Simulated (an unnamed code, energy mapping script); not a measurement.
# NiC2S2N2 monolayer: J from the energies of magnetic orders

Aim: the exchange couplings of NiC2S2N2 monolayer from the energies of a few collinear orders, and the ordering temperature that they give.

Calculated with the unnamed code; LDA with U = 12 eV on Ni d, ortho-atomic projectors; plane waves, U on orthogonalised atomic orbitals unless named otherwise, collinear spin, no spin–orbit coupling.

## (1) The starting structure

The cell holds 7 atoms: 1 Ni, 2 S, 2 N and 2 C. Its edges and angles: a = 3.619 Å, b = 5.556 Å, c = 17.989 Å, α = 90.0°, β = 90.0°, γ = 109.0°. It derives from NiC2S2N2. one layer cut from the bulk crystal, unrelaxed, 15 A of vacuum. Vacuum lies along c.

Structure file:

```cif
data_structure
_symmetry_space_group_name_H-M 'P 1'
_symmetry_Int_Tables_number 1
_cell_length_a 3.6189
_cell_length_b 5.5564
_cell_length_c 17.9890
_cell_angle_alpha 90.000
_cell_angle_beta 90.000
_cell_angle_gamma 109.005
_cell_volume 342.00
loop_
_atom_site_label
_atom_site_type_symbol
_atom_site_fract_x
_atom_site_fract_y
_atom_site_fract_z
_atom_site_occupancy
Ni1 Ni 0.00000 0.00000 0.50000 1
S2 S 0.57733 0.15465 0.58308 1
S3 S 0.42267 0.84535 0.41692 1
N4 N 0.83752 0.67504 0.55551 1
N5 N 0.16248 0.32496 0.44449 1
C6 C 0.27351 0.54702 0.43185 1
C7 C 0.72649 0.45298 0.56815 1
```

A Hubbard U penalises fractional filling of the shell. It raises the cost of virtual hops to the neighbours, so couplings that rest on such hops usually weaken.

## (2) Seed run in the crystal's own cell

A corrected shell can settle in several orbital fillings. One parallel run, with an occupation width a fifth wider than the orders use, therefore is to supply the occupation matrices. All orders start from them.

File input.yaml:

```yaml
crystal:
  lattice:
    - [3.61889, 0.0, 0.0]
    - [-1.809445, 5.2535, 0.0]
    - [0.0, 0.0, 17.989047]
  atoms:
    - { symbol: Ni, position: [0.0, 0.0, 0.5], spin: 2.0 }
    - { symbol: S, position: [0.577327, 0.154654, 0.58308] }
    - { symbol: S, position: [0.422673, 0.845346, 0.41692] }
    - { symbol: "N", position: [0.83752, 0.67504, 0.555506] }
    - { symbol: "N", position: [0.16248, 0.32496, 0.444494] }
    - { symbol: C, position: [0.273509, 0.547018, 0.431851] }
    - { symbol: C, position: [0.726491, 0.452982, 0.568149] }
magnetization:
  spin_polarized: true
kpoints:
  mp_grid: { grid: [7, 7, 1] }
hamiltonian:
  xc: lda
  hubbard:
    sites: [{ species: Ni, l: d, u_eff: 12.0 }]
    projectors: ortho-atomic
scf:
  occupations: { method: fermi_dirac, width: 0.06 }
output:
  eigenvalues: true
```

The run is started by

```
dft run input.yaml --threads 4 --pin off --max-ram 8192MiB --backend cpu --events-out ev --progress --plain --runs-dir out
```

Numbers of over 12 decimals in the logs are rounded to 6 here.

The program printed:

```text
Engine: dft, aarch64-unknown-linux-gnu
Pseudopotentials: kind: paw
Pseudopotential: Ni, paw, valence charge 18, recommended cutoff 420 eV (normal), Ni.paw
Pseudopotential: S, paw, valence charge 6, recommended cutoff 420 eV (normal), S.paw
Pseudopotential: N, paw, valence charge 5, recommended cutoff 420 eV (normal), N.paw
Pseudopotential: C, paw, valence charge 4, recommended cutoff 420 eV (normal), C.paw
Functional definition: SPW92
  exchange = slater_x
  correlation = pw_c
Crystal: 7 atoms, lattice volume = 342.005 Å³
Basis set: ecut = 420 eV, 6687 PW (Γ)
Bands: 32, of which v1, the nominal top of the filled ones, is band 24 counted from 1 (23 counted from 0)
Symmetry: 4 space group operations
Space group: C2/m (ITA 12), of the structure as read, at distance tolerance 7.0e-5 Å
Magnetic group: BNS 12.58 (UNI 65), of the structure as read, at distance tolerance 7.0e-5 Å
k-points: 16 of 49
Non-local potential: Ni, projectors of the file, l = 0: 3, l = 1: 2, l = 2: 3, l = 3: 1
Non-local potential: S, projectors of the file, l = 0: 2, l = 1: 2, l = 2: 2
Non-local potential: N, projectors of the file, l = 0: 2, l = 1: 2, l = 2: 1
Non-local potential: C, projectors of the file, l = 0: 2, l = 1: 2, l = 2: 1
PAW form: soft (Blöchl's): semilocal exchange-correlation on the pseudo side does not see the compensation charge
PAW frozen core: Ni, regenerated for the run's functional, and the local potential with it (the file was generated under x = pbe(κ = 0.804, μ = 0.219515), c = pbe(β = 0.066725))
PAW frozen core: S, regenerated for the run's functional, and the local potential with it (the file was generated under x = pbe(κ = 0.804, μ = 0.219515), c = pbe(β = 0.066725))
PAW frozen core: N, regenerated for the run's functional, and the local potential with it (the file was generated under x = pbe(κ = 0.804, μ = 0.219515), c = pbe(β = 0.066725))
PAW frozen core: C, regenerated for the run's functional, and the local potential with it (the file was generated under x = pbe(κ = 0.804, μ = 0.219515), c = pbe(β = 0.066725))
PAW one-centre angular grid: Ni, 590 points (default); XC on 64 Gauss nodes
PAW one-centre angular grid: S, 110 points (default); XC on 64 Gauss nodes
PAW one-centre angular grid: N, 110 points (default); XC on 64 Gauss nodes
PAW one-centre angular grid: C, 110 points (default); XC on 64 Gauss nodes
Initial density: superposition of atomic densities (neutral atoms: chi_scale 0, normalization atom)
Starting moments: Σ|m| = 2 μB on 1 of 7 sites
Initial wavefunctions: pseudopotential atomic-orbital guess
Functional: x = slater, c = lda
[...]
SCF iter  28: F=-8740.666009 eV  HF=-8740.666009 eV  |F-HF|=6.48e-10  |Δ(HF+E_count)|=  4.58e-10  Δρ=9.06e-7 (↑9.06e-7 ↓8.62e-7)  dr2=3.95e-9  dr2_m=1.13e-9  M=2.000 μB ∫|m|=2.068 μB  ethr=7.65e-11  ⟨swp⟩=1.0  Hψ=2542  notcnv=0
SCF 1 converged in 28 iterations: F = -8740.666009 eV  dr2 = 3.95e-9
[...]
Symmetry: 2 space group operations
k-points: 25 of 49
[...]
Starting moments: Σ|m| = 2 μB on 1 of 7 sites; this step starts from the density that it was given
[...]
spin=Collinear: Resta preconditioning applied to the charge; magnetization (m = ρ↑ − ρ↓) channel mixes plain (no charge-response kernel on spin).
[...]
an SCF along what the orbitals of the run's state read of its open shells (or to have them read: on a GPU, or by another smearing), with 2 of the crystal's symmetry operations given up (25 k-points in place of 16), reached no lower state that the run goes on to. This is no proof of a minimum
SCF converged after 28 iterations
an eigenvalue changed by more than its tolerance at an iteration that met the thresholds in force, so the SCF went on 1 time: the last check found none over its tolerance
Magnetization: 2.0000 μB (25.0000 up, 23.0000 down)
Absolute magnetization: 2.0669 μB (∫|ρ↑−ρ↓|, with the PAW one-centre terms)
Spin contamination: 0.0054 ħ² per cell (⟨S²⟩ above its minimum at these occupations)
Per-site moments (μB) at R_I (Å): [(1.689878, 0.815818), (0.018915, 0.655922), (0.018915, 0.655922), (0.021376, 0.490275), (0.021376, 0.490275), (0.001112, 0.490275), (0.001112, 0.490275)]
Free energy (F): -8740.666009 eV
Harris-Foulkes:  -8740.666009 eV  (|F-HF|=6.48e-10)
Internal energy: -8740.666009 eV  (E = F + TS)
E sigma→0 (E₀):  -8740.666009 eV
Fermi energy:    -1.678128 eV
--- Per-component energies (eV) ---
  E_band       = -1031.526521
  E_kinetic    = 922.139149
  E_local      = -26653.267922  (includes V_loc(G=0)·N_el)
  E_nonlocal   = 853.893258
  E_hartree    = 12509.670422
  E_xc         = -481.535118
  E_vxc        = -542.523552  (∫ρ·V_xc dr)
  E_hubbard    = 1.666705  (on-site DFT+U / exact-exchange correction)
  E_vhub       = -46.129963  (the Hubbard potential's part of the band-sum identity)
  E_paw        = -3117.945311  (= ΣΔE_a)
  E_vpaw       = -584.978839  (= ΣTr[D̂ρ^β])
  E_aug_tail   = 0.000648  (compensation charges beyond the density's cutoff)
  E_ewald      = 7223.685891
  E_core_change = 1.026269  (= ΣΔE_core)
  E_smearing   = -0.000000  (= −TS)
  E_closure    = 0.000000  (closes the sum)
  Σ components = -8740.666009   (vs F -8740.666009, Δ=0.00e0)
--- Band table (eV; the first three rows and the last of 32) ---
  k-point 0 ↑: bands = [... 20 lower, -6.2675, -4.5111, -4.4243, -3.8878, -3.1600, 0.5381, 1.1881, 1.9452, ... 4 higher]
  k-point 1 ↑: bands = [... 20 lower, -6.3883, -4.4814, -4.3077, -3.8007, -3.1235, 0.5520, 1.2796, 2.0803, ... 4 higher]
  k-point 2 ↑: bands = [... 20 lower, -6.3916, -4.6097, -3.8394, -3.7070, -3.0531, 0.7596, 1.4673, 1.7117, ... 4 higher]
  k-point 15 ↓: bands = [... 20 lower, -5.2117, -4.5133, -3.8612, -0.0458, 0.3107, 0.9038, 1.1499, 1.3506, ... 4 higher]
Occupation matrices written to <dir>
```

Elapsed: 40 s, on 4 threads of Arm Neoverse V1, shared host; peak memory 1.5 GiB; 2.6 min of CPU time.

In the SCF lines HF is the Harris–Foulkes energy and dr2 the Hartree energy of the density residual, in eV; the loop may stop once dr2 is under the threshold and the program's other checks hold. Hψ counts applications of the Hamiltonian.

Numbers from this step:

```yaml
final_state: ferromagnetic
electrons_in_the_corrected_shells: 8.244 e
largest_moment: 1.69 μB
```

## (3) Parallel start in cell A (14 atoms)

Each cell gets its own parallel run on the same mesh, so that most of the mesh error cancels in the differences.

File input.yaml:

```yaml
crystal:
  lattice:
    - [1.809445, 5.2535, 0.0]
    - [-3.61889, 10.507, 0.0]
    - [0.0, 0.0, 17.989047]
  atoms:
    - { symbol: Ni, position: [0.0, 0.0, 0.5], spin: 2.0 }
    - { symbol: Ni, position: [0.0, 0.5, 0.5], spin: 2.0 }
    - { symbol: S, position: [0.577327, 0.7886635, 0.58308] }
    - { symbol: S, position: [0.577327, 0.2886635, 0.58308] }
    - { symbol: S, position: [0.422673, 0.2113365, 0.41692] }
    - { symbol: S, position: [0.422673, 0.7113365, 0.41692] }
    - { symbol: "N", position: [0.83752, 0.91876, 0.555506] }
    - { symbol: "N", position: [0.83752, 0.41876, 0.555506] }
    - { symbol: "N", position: [0.16248, 0.08124, 0.444494] }
    - { symbol: "N", position: [0.16248, 0.58124, 0.444494] }
    - { symbol: C, position: [0.273509, 0.1367545, 0.431851] }
    - { symbol: C, position: [0.273509, 0.6367545, 0.431851] }
    - { symbol: C, position: [0.726491, 0.8632455, 0.568149] }
    - { symbol: C, position: [0.726491, 0.3632455, 0.568149] }
magnetization:
  spin_polarized: true
kpoints:
  mp_grid: { grid: [7, 4, 1] }
hamiltonian:
  xc: lda
  hubbard:
    sites:
      - { species: Ni, l: d, u_eff: 12.0 }
      - { site: 0, l: d, u_eff: 12.0, starting_ns: [{ spin: up, occupation_matrix: ni1_major }, { spin: down, occupation_matrix: ni1_minor }] }
      - { site: 1, l: d, u_eff: 12.0, starting_ns: [{ spin: up, occupation_matrix: ni1_major }, { spin: down, occupation_matrix: ni1_minor }] }
    projectors: ortho-atomic
    occupation_matrices:
      ni1_major:
        matrix:
          - [0.997, 0.0, 0.0, -0.002, 0.0]
          - [0.0, 0.996, 0.0, 0.0, -0.001]
          - [0.0, 0.0, 0.996, 0.002, 0.0]
          - [-0.002, 0.0, 0.002, 0.995, 0.0]
          - [0.0, -0.001, 0.0, 0.0, 0.996]
      ni1_minor:
        matrix:
          - [0.989, 0.0, 0.056, -0.048, 0.0]
          - [0.0, 0.353, 0.0, 0.0, 0.388]
          - [0.056, 0.0, 0.499, 0.403, 0.0]
          - [-0.048, 0.0, 0.403, 0.667, 0.0]
          - [0.0, 0.388, 0.0, 0.0, 0.757]
scf:
  occupations: { method: fermi_dirac, width: 0.05 }
output:
  eigenvalues: true
```

The program printed:

```text
[...]
Crystal: 14 atoms, lattice volume = 684.010 Å³
Basis set: ecut = 420 eV, 13381 PW (Γ)
Bands: 64, of which v1, the nominal top of the filled ones, is band 48 counted from 1 (47 counted from 0)
Symmetry: 4 space group operations
[...]
k-points: 15 of 28
[...]
Starting moments: Σ|m| = 4 μB on 2 of 14 sites
[...]
SCF iter   1: F=—  HF=-17488.513480 eV  |F-HF|=—  |Δ(HF+E_count)|=         —  Δρ=3.65e-2 (↑2.95e-2 ↓3.65e-2)  dr2=2.63e1  dr2_m=9.03e-1  M=4.000 μB ∫|m|=4.091 μB  β_m=1.00  ethr=3.10e-3  ⟨swp⟩=8.5  Hψ=9764  notcnv=0  defer=6
[...]
SCF iter  18: F=-17481.332023 eV  HF=-17481.332023 eV  |F-HF|=3.20e-9  |Δ(HF+E_count)|=   1.37e-8  Δρ=1.00e-6 (↑3.16e-7 ↓1.00e-6)  dr2=5.76e-9  dr2_m=1.51e-9  M=4.000 μB ∫|m|=4.136 μB  ethr=1.48e-11  ⟨swp⟩=1.0  Hψ=5078  notcnv=0
SCF 1 converged in 18 iterations: F = -17481.332023 eV  dr2 = 5.76e-9
[...]
SCF converged after 18 iterations
[...]
Magnetization: 4.0000 μB (50.0000 up, 46.0000 down)
Absolute magnetization: 4.1337 μB (∫|ρ↑−ρ↓|, with the PAW one-centre terms)
[...]
Per-site moments (μB) at R_I (Å): [(1.689872, 0.815818), (1.689872, 0.815818), (0.018914, 0.655922), (0.018914, 0.655922), (0.018914, 0.655922), (0.018914, 0.655922), (0.021379, 0.490275), (0.021379, 0.490275), (0.021379, 0.490275), (0.021379, 0.490275), (0.00110984, 0.490275), (0.00110984, 0.490275), (0.00110984, 0.490275), (0.00110984, 0.490275)]
Free energy (F): -17481.332023 eV
[...]
Internal energy: -17481.332023 eV  (E = F + TS)
E sigma→0 (E₀):  -17481.332023 eV
Fermi energy:    -1.694774 eV
[...]
--- Specified on-site occupations, and those of the state reported ---
  electrons in the specified blocks: 16.4900 specified, 16.4878 found
  site 0 (l=d) ↓: largest change of an orbital's occupation 0.0007; electrons 3.2650 specified, 3.2640 found; spectral distance 0.0010
[...]
site 0 (l=d) ↑: largest change of an orbital's occupation 0.0006; electrons 4.9800 specified, 4.9799 found; spectral distance 0.0009
[...]
--- Band table (eV; the first three rows and the last of 30) ---
  k-point 0 ↑: bands = [... 44 lower, -4.4749, -4.4244, -4.3678, -3.8878, -3.4168, -3.1600, 0.5380, 0.5977, ... 12 higher]
  k-point 1 ↑: bands = [... 44 lower, -4.5986, -4.4381, -4.1417, -3.7789, -3.4835, -3.4231, 0.6490, 0.8009, ... 12 higher]
  k-point 2 ↑: bands = [... 44 lower, -4.5561, -4.5561, -3.8907, -3.8907, -3.5828, -3.5828, 0.8240, 0.8240, ... 12 higher]
  k-point 14 ↓: bands = [... 44 lower, -3.6346, -3.3312, -0.2752, -0.0448, 0.1570, 0.3391, 0.7638, 1.1993, ... 12 higher]
Occupation matrices written to <dir>
```

It took 56 s on 4 threads; peak memory 2.1 GiB.

Spin moment in the sphere by atom:

```tsv
atom	spin moment in the sphere (μB)
Ni1	1.69
Ni2	1.69
S3	0.02
S4	0.02
S5	0.02
S6	0.02
N7	0.02
N8	0.02
N9	0.02
N10	0.02
C11	0.00
C12	0.00
C13	0.00
C14	0.00
```

The run ends ferromagnetic.

## (4) Order 2: compensated +−, cell A of 14 atoms

This order reverses 2 of the 2 neighbours at 3.62 Å and 2 of the 4 neighbours at 5.56 Å, counted for an average magnetic atom.

input.yaml, as its differences from that of step 3:

```diff
@@ -7,3 +7,3 @@
     - { symbol: Ni, position: [0.0, 0.0, 0.5], spin: 2.0 }
-    - { symbol: Ni, position: [0.0, 0.5, 0.5], spin: 2.0 }
+    - { symbol: Ni, position: [0.0, 0.5, 0.5], spin: -2.0 }
     - { symbol: S, position: [0.577327, 0.7886635, 0.58308] }
@@ -30,3 +30,3 @@
       - { site: 0, l: d, u_eff: 12.0, starting_ns: [{ spin: up, occupation_matrix: ni1_major }, { spin: down, occupation_matrix: ni1_minor }] }
-      - { site: 1, l: d, u_eff: 12.0, starting_ns: [{ spin: up, occupation_matrix: ni1_major }, { spin: down, occupation_matrix: ni1_minor }] }
+      - { site: 1, l: d, u_eff: 12.0, starting_ns: [{ spin: up, occupation_matrix: ni1_minor }, { spin: down, occupation_matrix: ni1_major }] }
     projectors: ortho-atomic
```

The program printed:

```text
[...]
Crystal: 14 atoms, lattice volume = 684.010 Å³
Basis set: ecut = 420 eV, 13381 PW (Γ)
Bands: 64, of which v1, the nominal top of the filled ones, is band 48 counted from 1 (47 counted from 0)
Symmetry: 2 space group operations
[...]
k-points: 15 of 28
[...]
Starting moments: Σ|m| = 4 μB on 2 of 14 sites
Starting magnetic order: antiferromagnet; a translation exchanges its spin sublattices: spin-degenerate at every k-point
[...]
the translation (0, 0.5, 0) carries every atom to within crystal.symmetry.tolerance of an atom of its element with the starting moment reversed, but both spin channels are solved: the dense FFT box has an odd point count along it
SCF iter   1: F=—  HF=-17488.509789 eV  |F-HF|=—  |Δ(HF+E_count)|=         —  Δρ=3.32e-2 (↑3.32e-2 ↓3.32e-2)  dr2=2.63e1  dr2_m=8.99e-1  M=0.000 μB ∫|m|=3.965 μB  β_m=1.00  ethr=3.10e-3  ⟨swp⟩=8.1  Hψ=9517  notcnv=0  defer=4
[...]
SCF iter  25: F=-17481.326948 eV  HF=-17481.326948 eV  |F-HF|=1.39e-9  |Δ(HF+E_count)|=   7.13e-9  Δρ=2.39e-7 (↑2.39e-7 ↓2.33e-7)  dr2=1.86e-10  dr2_m=1.78e-10  M=0.000 μB ∫|m|=3.948 μB  ethr=2.02e-12  ⟨swp⟩=1.0  Hψ=5627  notcnv=0
SCF 1 converged in 25 iterations: F = -17481.326948 eV  dr2 = 1.86e-10
[...]
SCF converged after 25 iterations
[...]
Magnetization: 0.0000 μB (48.0000 up, 48.0000 down)
Absolute magnetization: 3.9474 μB (∫|ρ↑−ρ↓|, with the PAW one-centre terms)
[...]
Per-site moments (μB) at R_I (Å): [(1.690027, 0.815818), (-1.690027, 0.815818), (0.00113072, 0.655922), (-0.00113072, 0.655922), (0.00113072, 0.655922), (-0.00113072, 0.655922), (0.00996899, 0.490275), (-0.009969, 0.490275), (0.00996899, 0.490275), (-0.009969, 0.490275), (0.00157131, 0.490275), (-0.00157131, 0.490275), (0.00157131, 0.490275), (-0.00157131, 0.490275)]
Free energy (F): -17481.326948 eV
[...]
Internal energy: -17481.326948 eV  (E = F + TS)
E sigma→0 (E₀):  -17481.326948 eV
Fermi energy:    -1.684224 eV
[...]
--- Specified on-site occupations, and those of the state reported ---
  electrons in the specified blocks: 16.4900 specified, 16.4846 found
[...]
--- Band table (eV; the first three rows and the last of 30) ---
  k-point 0 ↑: bands = [... 44 lower, -4.3337, -4.0933, -3.8467, -3.2679, -0.0251, 0.3448, 0.5899, 0.7362, ... 12 higher]
  k-point 1 ↑: bands = [... 44 lower, -4.3410, -4.0190, -3.8683, -3.4393, 0.1139, 0.2802, 0.7032, 0.8865, ... 12 higher]
  k-point 2 ↑: bands = [... 44 lower, -4.3498, -4.0328, -3.8654, -3.5639, 0.1428, 0.3700, 0.8490, 0.9137, ... 12 higher]
  k-point 14 ↓: bands = [... 44 lower, -3.8456, -3.6467, -3.4633, -3.1946, -0.1912, 0.2401, 0.6856, 0.8414, ... 12 higher]
Occupation matrices written to <dir>
```

Elapsed: 63 s, on 4 threads; peak memory 2.2 GiB; 4.2 min of CPU time.

Spin moment in the sphere by atom:

```tsv
atom	spin moment in the sphere (μB)
Ni1	1.69
Ni2	-1.69
S3	0.00
S4	0.00
S5	0.00
S6	0.00
N7	0.01
N8	-0.01
N9	0.01
N10	-0.01
C11	0.00
C12	0.00
C13	0.00
C14	0.00
```

The run ends antiferromagnetic, 2.54 meV a magnetic atom above the parallel order of its cell.

## (5) Run 3 (parallel; cell B, 14 atoms)

A new cell needs its own zero of energy.

This run holds the same structure in another cell (a 5.556 → 3.619 Å, γ 38.0 → 109.0°).

File input.yaml:

```yaml
crystal:
  lattice:
    - [3.61889, 0.0, 0.0]
    - [-3.61889, 10.507, 0.0]
    - [0.0, 0.0, 17.989047]
  atoms:
    - { symbol: Ni, position: [0.0, 0.0, 0.5], spin: 2.0 }
    - { symbol: Ni, position: [0.0, 0.5, 0.5], spin: 2.0 }
    - { symbol: S, position: [0.577327, 0.077327, 0.58308] }
    - { symbol: S, position: [0.577327, 0.577327, 0.58308] }
    - { symbol: S, position: [0.422673, 0.422673, 0.41692] }
    - { symbol: S, position: [0.422673, 0.922673, 0.41692] }
    - { symbol: "N", position: [0.83752, 0.33752, 0.555506] }
    - { symbol: "N", position: [0.83752, 0.83752, 0.555506] }
    - { symbol: "N", position: [0.16248, 0.16248, 0.444494] }
    - { symbol: "N", position: [0.16248, 0.66248, 0.444494] }
    - { symbol: C, position: [0.273509, 0.273509, 0.431851] }
    - { symbol: C, position: [0.273509, 0.773509, 0.431851] }
    - { symbol: C, position: [0.726491, 0.226491, 0.568149] }
    - { symbol: C, position: [0.726491, 0.726491, 0.568149] }
magnetization:
  spin_polarized: true
kpoints:
  mp_grid: { grid: [8, 4, 1] }
hamiltonian:
  xc: lda
  hubbard:
    sites:
      - { species: Ni, l: d, u_eff: 12.0 }
      - { site: 0, l: d, u_eff: 12.0, starting_ns: [{ spin: up, occupation_matrix: ni1_major }, { spin: down, occupation_matrix: ni1_minor }] }
      - { site: 1, l: d, u_eff: 12.0, starting_ns: [{ spin: up, occupation_matrix: ni1_major }, { spin: down, occupation_matrix: ni1_minor }] }
    projectors: ortho-atomic
    occupation_matrices:
      ni1_major:
        matrix:
          - [0.997, 0.0, 0.0, -0.002, 0.0]
          - [0.0, 0.996, 0.0, 0.0, -0.001]
          - [0.0, 0.0, 0.996, 0.002, 0.0]
          - [-0.002, 0.0, 0.002, 0.995, 0.0]
          - [0.0, -0.001, 0.0, 0.0, 0.996]
      ni1_minor:
        matrix:
          - [0.989, 0.0, 0.056, -0.048, 0.0]
          - [0.0, 0.353, 0.0, 0.0, 0.388]
          - [0.056, 0.0, 0.499, 0.403, 0.0]
          - [-0.048, 0.0, 0.403, 0.667, 0.0]
          - [0.0, 0.388, 0.0, 0.0, 0.757]
scf:
  occupations: { method: fermi_dirac, width: 0.05 }
output:
  eigenvalues: true
```

The program printed:

```text
[...]
Crystal: 14 atoms, lattice volume = 684.010 Å³
Basis set: ecut = 420 eV, 13327 PW (Γ)
Bands: 64, of which v1, the nominal top of the filled ones, is band 48 counted from 1 (47 counted from 0)
Symmetry: 8 space group operations
[...]
k-points: 13 of 32
[...]
Starting moments: Σ|m| = 4 μB on 2 of 14 sites
[...]
k-point 1 ↑: bands = [... 44 lower, -4.3527, -3.8171, -3.7021, -3.5330, -3.1315, -3.0393, 0.5444, 1.0101, ... 12 higher]
  k-point 2 ↑: bands = [... 44 lower, -3.9669, -3.9669, -3.7202, -3.7202, -3.0688, -3.0688, 0.6814, 0.6814, ... 12 higher]
  k-point 12 ↓: bands = [... 44 lower, -3.7605, -3.7605, -0.1729, -0.1729, 0.3560, 0.3560, 0.8261, 0.8261, ... 12 higher]
Occupation matrices written to <dir>
[key lines of the parts left out:]
SCF converged after 18 iterations
Magnetization: 4.0000 μB (50.0000 up, 46.0000 down)
Free energy (F): -17481.331990 eV
Fermi energy:    -1.676783 eV
```

The job ended after 46 s (4 threads; peak memory 2 GiB).

The run ends ferromagnetic. For each magnetic atom its energy differs from the parallel run of the first cell by 0.02 meV, an error that one common reference would have brought in.

(Continued in part 2 of 2.)

[Logs and program files are shortened in this print: banners, set-up blocks, solver, clock and traceback lines can be left out without a mark of their own.]

[Logs are printed without paths, hosts, clocks, repeated set-up lines and the standing remarks that a program may print on its own settings, such as how far it seeks lower states.]

[Hosts, paths, dates, database ids (printed as entryN), source tags and the programs' standing remarks are cut or masked in the printed files.]

[Where a cell is said to come from a database of computed structures, the database is the Materials Project.]
